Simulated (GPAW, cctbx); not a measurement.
# Zr4C3N: deformation density and structure factors from DFT

Question: by how much does bonding change the structure factors of Zr4C3N?

The cell is our own: ordered rocksalt alloy in the eight-atom cube, 3 of 4 N sites given to C. All numbers below are calculated.

## Step 1: Find the equilibrium geometry

The density hangs on the geometry, so cell and atoms are relaxed first, with the symmetry held. The cutoff is set higher than for the density because stress converges slowly with plane waves.

Settings: GPAW 26.7.0, PBE, 900 eV, 4×4×4 k-points, Fermi–Dirac width 0.1 eV, BFGS to 0.02 eV/Å.

```text
cell
1.0
     4.682500000    0.000000000    0.000000000
     0.000000000    4.682500000    0.000000000
     0.000000000    0.000000000    4.682500000
C Zr N
3 4 1
Direct
0.000000000 0.000000000 0.500000000
0.000000000 0.500000000 0.000000000
0.500000000 0.000000000 0.000000000
0.500000000 0.000000000 0.500000000
0.500000000 0.500000000 0.000000000
0.000000000 0.000000000 0.000000000
0.000000000 0.500000000 0.500000000
0.500000000 0.500000000 0.500000000
```

```console
$ OMP_NUM_THREADS=1 mpirun -n 4 gpaw python run.py > gpaw.log
```

```text
BFGS:    0      -74.922866        0.113882
BFGS:    1      -74.923284        0.102872
BFGS:    2      -74.925097        0.001516
cell  4.6727 4.6727 4.6727  90.00 90.00 90.00
volume 102.022 A^3, largest force 0.000 eV/A, largest stress 0.02 GPa
```

After 2 steps the volume has changed by -0.6 % and the energy by -0.002 eV; the largest stress left is 0.02 GPa. It took 2.9 min on 4 cores of Arm Neoverse N1 (shared host), peak memory 1 GiB.

Relaxed structure: Pm-3m (no. 221), a = 4.6727 Å, b = 4.6727 Å, c = 4.6727 Å, α = 90.00°, β = 90.00°, γ = 90.00°.

```csv
atom,mult.,x,y,z
Zr1,3,1/2,0,1/2
Zr2,1,0,0,0
N1,1,1/2,1/2,1/2
C1,3,0,0,1/2
```

## Step 2: Density and charge transfer

X-rays see the whole electron density, so the PAW density is rebuilt with its core regions. Subtracting spherical free atoms from the same code cancels the cores and leaves the deformation density Δρ, the part due to bonding.

Settings: PBE, 600 eV, 7×7×7 k-points, Fermi–Dirac width 0.1 eV; primitive cell of 8 atoms.

```console
$ OMP_NUM_THREADS=1 mpirun -n 4 gpaw python run.py > gpaw.log
```

```text
|iter:   1|       0s |  -82.622293 | +0.34 |       |
|iter:   2|       6s |  -80.093117 | -0.70 | -0.82 |
|iter:   3|      12s |  -74.684417 | +0.06 | -0.88 |
...
|iter:  14|      53s |  -74.730772c| -6.73 | -6.07c|
|iter:  15|      55s |  -74.730772c| -7.08 | -6.47c|
|iter:  16|      58s |  -74.730772c| -7.47c| -6.64c|
```

```text
grid (54, 54, 54)  electrons 185.000  moved by bonding 2.117 e
deformation density beyond 0.5 A of the nuclei: max 0.109, min -0.088 e/A^3
atom        x       y       z   Voronoi charge  moment
Zr1    0.5000  0.0000  0.5000      0.466       0.00
Zr2    0.5000  0.5000  0.0000      0.466       0.00
Zr3    0.0000  0.0000  0.0000      0.432       0.00
Zr4    0.0000  0.5000  0.5000      0.466       0.00
N 5    0.5000  0.5000  0.5000     -0.356       0.00
C 6    0.0000  0.0000  0.5000     -0.492       0.00
C 7    0.0000  0.5000  0.0000     -0.492       0.00
C 8    0.5000  0.0000  0.0000     -0.492       0.00
mean inner potential of superposed free atoms 26.571 V
total magnetic moment 0.000 muB
```

Deformation density in a plane through the shortest contact of the Zr atom at the origin, in 0.01 e/Å³ (clipped at ±99); x from -1.6 to 3.9 Å, y from 2.4 down to -2.4 Å:

```text
  2   3   9   6   .   .   8   8   2   1   .   .   0   1   6  10
 -2   2   8   8   .   .   9   7  -1  -2   .   .  -4  -2   4   9
 -6  -1   4   8   9   9   7   3  -3  -7  -4  -2  -6  -5   1   6
 -3  -2  -1   2   5   5   1  -1  -3  -2   0   0  -2  -3  -2   0
  3  -2  -5  -4   1   0  -6  -4   0   5  10  10   7   1  -3  -6
  9   1  -6  -5   .  -3  -5  -4   4  10   9   .   9   7  -2  -5
 11   3  -2  -1   .   .  -1  -2   7  11   .   .  10  10   0  -2
  9   1  -6  -5   .  -3  -5  -4   4  10   9   .   9   7  -2  -5
  3  -2  -5  -4   1   0  -6  -4   0   5  10  10   7   1  -3  -6
 -3  -2  -1   2   5   5   1  -1  -3  -2   0   0  -2  -3  -2   0
 -6  -1   4   8   9   9   7   3  -3  -7  -4  -2  -6  -5   1   6
 -2   2   8   8   .   .   9   7  -1  -2   .   .  -4  -2   4   9
  2   3   9   6   .   .   8   8   2   1   .   .   0   1   6  10
```

Atoms in or within 0.15 Å of the plane: Zr (0.0, 0.0), Zr (2.3, 2.3), Zr (2.3, -2.3), N (2.3, 0.0), C (0.0, 2.3), C (0.0, -2.3) Å. Dots mark points within about 0.45 Å of a nucleus; large values next to them are atomic features.

C gains most (-0.49 e) and Zr loses most (+0.46 e), in averages over each element's sites, which isn't the order of electronegativity: valence and coordination count too, and Voronoi cells cut space at the midplane whatever the atoms' sizes. Such charges fall far short of formal ones, since overlapping free atoms already put density on their neighbours. Along the shortest contact from the Zr atom at the map's origin, Zr–N at 2.34 Å, Δρ is +0.01 e/Å³ at the midpoint and highest, +0.11, 1.56 Å from Zr (points within 0.5 Å of a nucleus left out): little sits at the middle, as in a polar contact, whose build-up shifts to the more electronegative atom. At the midpoints of other shortest contacts it is +0.05 (Zr–C, 2.34 Å), -0.02 (Zr–Zr, 3.30 Å) and -0.01 (C–C, 3.30 Å) e/Å³. Point values carry grid noise of about 0.01 e/Å³. The run needed 16 iterations, 87 s.

## Step 3: Structure factors

The Fourier components of Δρ, added to those of the free atoms, give the static X-ray structure factors; the Mott–Bethe relation turns them into the Fourier components V of the potential that fast electrons feel.

```text
static structure factors of the conventional cell: F in electrons, V (Mott-Bethe) in volts
   h  k  l      d  |F| table  |F| free   |F| DFT   change   |V| free  |V| DFT  change %
   0  1  0  4.6727     1.078     1.064     0.932   -0.132     0.063    0.066      5.1
   0  1  1  3.3041     1.075     1.052     0.997   -0.055     0.025    0.001    -94.7
   1  1  1  2.6978   112.066   112.037   110.599   -1.438     7.508    7.978      6.3
   0  2  0  2.3363   137.410   137.286   138.026    0.740    11.701   11.519     -1.6
   0  2  1  2.0897     0.903     0.887     0.947    0.060     0.022    0.010    -53.1
   1  2  1  1.9076     0.837     0.825     0.909    0.085     0.029    0.015    -48.2
   0  2  2  1.6520   118.625   118.675   118.668   -0.007     8.132    8.133      0.0
   1  2  2  1.5576     0.660     0.655     0.697    0.042     0.038    0.033    -12.3
   0  3  0  1.5576     0.660     0.655     0.658    0.003     0.038    0.037     -0.9
   0  3  1  1.4776     0.610     0.606     0.615    0.009     0.039    0.038     -2.3
   1  3  1  1.4089    91.091    91.208    91.561    0.353     3.905    3.874     -0.8
   2  2  2  1.3489   106.896   107.087   106.874   -0.212     6.369    6.386      0.3
   0  3  2  1.2960     0.483     0.481     0.455   -0.026     0.039    0.041      5.0
   1  3  2  1.2488     0.448     0.447     0.433   -0.013     0.039    0.040      2.4
```

The largest X-ray change is -1.44 e on 111, 1.3 % of |F|. For electrons V goes as (Z − F)/g², so a change of F counts against Z − F, which is small at low angle and wherever the atoms' terms cancel: |V| of 111 moves by +6.3 % (7.51 to 7.98 V) against -1.3 % in |F|. The last three rows change by 0.21 e or less, against 1.44 e at the top: the effect is concentrated at low angle. The tabulated Hartree–Fock atoms differ from the free DFT atoms by up to 0.19 e, so the choice of reference atom matters too.

## Step 4: Answer

Bonding moves 2.12 e in the primitive cell of Zr4C3N and changes the structure factors of the conventional cell in the table above by at most 1.44 e (111, 1.3 %). The shortest bond, Zr–N, has Δρ = +0.01 e/Å³ at its midpoint, low for a shared bond; with the charge transfer this is a polar contact. Limits: static density, frozen cores, no spin–orbit coupling.

[Outputs are excerpts: Python notices, other lines and further rows are left out; steps that failed or that the build refused (PBEsol, TPSS) are not shown.]

[Logs are printed without paths, hosts, clocks, repeated set-up lines and the standing remarks that a program may print on its own settings, such as how far it seeks lower states.]
